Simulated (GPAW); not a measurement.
# RhCl3 monolayer in an electric field, part 2 of 2

Aim: the dipole that a field along the normal induces in RhCl3 monolayer.

GPAW 26.7.0; GPAW, PAW setups; layer in a repeated cell with vacuum, relaxation of atoms and in-plane cell (the session's first sound run).

So far. Step 8 (In a field): The dipole is now 0.0726 e Å, against -5.2e-4 in the run without a field. Step 9 (Field on): The dipole is now 0.145 e Å, against -5.2e-4 in the run without a field.

## Step 10: Field on (continued)

The electrostatic potential energy of an electron (without an applied field's), less the Fermi level, planar mean by z:

z (Å), electrostatic potential energy of an electron (without an applied field's), less the Fermi level, planar mean (eV) and a bar from the least value:
```
      0.0        5.8 #############################
      0.5        6.4 ##############################
      1.0        6.4 ##############################
      1.5        6.4 ##############################
      2.0        6.4 ##############################
      2.5        6.4 ##############################
      3.0        6.4 ##############################
      3.5        6.4 ##############################
      4.0        6.4 ##############################
      4.5        6.4 ##############################
      5.0        6.4 ##############################
      5.5        6.4 ##############################
      6.0        6.4 ##############################
      6.5        6.1 ##############################
      7.0        4.9 ############################
      7.5       -1.3 ###################
      8.0      -13.8 
      8.5       -4.5 ##############
      9.0       -5.5 ############
      9.5       -6.9 ##########
     10.0       -3.7 ###############
     10.5      -13.2 #
     11.0       -5.9 ############
     11.5        3.0 #########################
     12.0        4.8 ############################
     12.5        5.1 ############################
     13.0        5.2 ############################
     13.5        5.2 ############################
     14.0        5.2 ############################
     14.5        5.2 ############################
     15.0        5.2 ############################
     15.5        5.2 ############################
     16.0        5.2 ############################
     16.5        5.2 ############################
     17.0        5.2 ############################
     17.5        5.2 ############################
     18.0        5.2 ############################
     18.5        5.6 #############################
```

The dipole is now 0.218 e Å, against -5.2e-4 in the run without a field.

## Step 11: The series

The members are put on one axis.

This step: induced dipole against applied field (GPAW 26.7.0).

Table of dipole along the normal by field:

| field (V/Å) | dipole along the normal (e·Å) |
| --- | --- |
| -0.200 | -0.145 |
| -0.100 | -0.0726 |
| -0.050 | -0.0363 |
| 0.000 | -5.2e-4 |
| 0.050 | 0.0363 |
| 0.100 | 0.0726 |
| 0.200 | 0.145 |
| 0.300 | 0.218 |

## Step 12: A changed run

One more run, with changed settings.

This step: GPAW, PAW setups; slab in vacuum (GPAW 26.7.0).

run.py reads:

```python
import json
import numpy as np
from ase import Atoms
from gpaw import GPAW, PW

slab = Atoms(
    ['Cl', 'Cl', 'Cl', 'Rh', 'Rh', 'Cl', 'Cl', 'Cl'],
    positions=[
        [3.93010, -0.00000, 8.00000],
        [-1.96505, 3.40356, 8.00000],
        [1.07619, 1.86401, 8.00000],
        [0.00000, 3.51172, 9.31714],
        [3.04124, 1.75586, 9.31714],
        [2.15238, 0.00000, 10.63428],
        [-1.07619, 1.86401, 10.63428],
        [1.96505, 3.40356, 10.63428]],
    cell=[[6.08247, 0.0, 0.0], [-3.04124, 5.26757, 0.0], [0.0, 0.0, 18.6343]],
    pbc=[True, True, False])

slab.calc = GPAW(mode=PW(140), xc='PBE', kpts={'size': (6, 6, 1), 'gamma': True},
                 occupations={'name': 'fermi-dirac', 'width': 0.05}, nbands='160%',
                 convergence={'density': 1e-05}, maxiter=100,
                 poissonsolver={'dipolelayer': 'xy'},
                 symmetry={'tolerance': 1e-3}, txt='slab.txt')
result = {}
energy = slab.get_potential_energy()
fermi = slab.calc.get_fermi_level()
v = slab.calc.get_electrostatic_potential().mean((0, 1)) - fermi
n = slab.calc.get_pseudo_density().mean((0, 1))
L = slab.cell[2, 2]
z = np.arange(len(v)) * L / len(v)
low, high = slab.positions[:, 2].min(), slab.positions[:, 2].max()
below, above = np.interp([low - 5.8, high + 5.8], z, v)
slopes = [np.interp(x, z, np.gradient(v, z)) for x in (low - 5.8, high + 5.8)]
eps = np.array([[slab.calc.get_eigenvalues(k, s) for k in range(len(slab.calc.get_ibz_k_points()))]
                for s in range(slab.calc.get_number_of_spins())]) - fermi
top, bottom = eps[eps < 0].max(), eps[eps > 0].min()
dipole = slab.get_dipole_moment()[2]
print(f'energy {energy:.4f} eV, Fermi level {fermi:.4f} eV, dipole {dipole:.5f} e A')
print(f'potential 5.8 A off the faces, from the Fermi level: lower {below:.4f} eV, upper {above:.4f} eV')
print(f'slope of the potential there: lower {slopes[0]:.5f}, upper {slopes[1]:.5f} eV/A')
print(f'nearest levels on the mesh: {top:.4f} and {bottom:.4f} eV')
print('magnetic moment', round(slab.get_magnetic_moment(), 3))
result.update(energy=energy, fermi=fermi, dipole=dipole, below=below, above=above, slopes=slopes, edges=[top, bottom],
              z=z.tolist(), v=v.tolist(), n=n.tolist(), positions=slab.positions.tolist(),
              forces=slab.get_forces(apply_constraint=False).tolist(), moments=slab.get_magnetic_moments().tolist())
json.dump(result, open('result.json', 'w'))
```

Command:

```bash
$ OMP_NUM_THREADS=1 OPENBLAS_NUM_THREADS=1 python run.py
```

Elapsed: 17 s, on 1 thread of AMD EPYC 9R14 (Zen 4), shared host; peak memory 0.18 GiB.

The run finished. A setting was moved off its sound value on purpose, so it serves as a test and not as the result.

The fault put into the input: a cutoff far too low (ecut = 140).

The two runs compared:

| quantity | this run | sound run | difference |
| --- | --- | --- | --- |
| upper work function (eV) | 5.8151 | 5.7987 | 0.0164 |
| lower work function (eV) | 5.8118 | 5.7955 | 0.0163 |
| upper ionisation energy (eV) | 6.7037 | 6.5834 | 0.120 |

The two runs differ clearly in the upper ionisation energy: 6.70 eV against 6.58 eV.

## Step 13: What came out

```yaml
work_function_both_faces_fermi_level_placed_in_the_gap_by_the_smearing: 5.80 eV
ionisation_energy_from_the_upper_face_highest_filled_level_on_the_mesh: 6.58 eV
electron_affinity_from_the_upper_face_lowest_empty_kohn_sham_level_on_the_mesh: 4.96 eV
dipole_along_the_normal: -5.2e-4 e Å
induced_dipole_per_field: 0.727 e Å per V/Å
out_of_plane_polarisability_per_area_alpha_eps_0_a: 4.10 Å
```

The field induces 0.727 e Å per V/Å, a polarisable thickness α/(ε0 A) of 4.10 Å beside 2.63 Å between the outermost nuclei. A perfect conductor would give the distance between its two image planes; a dielectric of thickness t gives t(1 - 1/ε). The levels nearest the Fermi level on the mesh lie 1.62 eV apart, so the slab is gapped there: the smearing puts the Fermi level inside the gap, and from either face the ionisation energy is the work function plus 0.78 eV. Both are Kohn-Sham levels on the mesh, and semilocal gaps are too small, so the affinity tends to come out too large and the ionisation energy too small. The induced dipole is linear in the field over this range. The small printed dipole stands for a step of 2.9 meV from the lower to the upper face, and the probes find 3.2 meV; values this small are near the numerical noise of both. The layer's cell and atoms come from the relaxation; spin-orbit coupling and temperature are left out.

[Logs are printed without paths, hosts, clocks, repeated set-up lines and the standing remarks that a program may print on its own settings, such as how far it seeks lower states.]

[Hosts, paths, dates, database ids (printed as entryN), source tags and the programs' standing remarks are cut or masked in the printed files.]
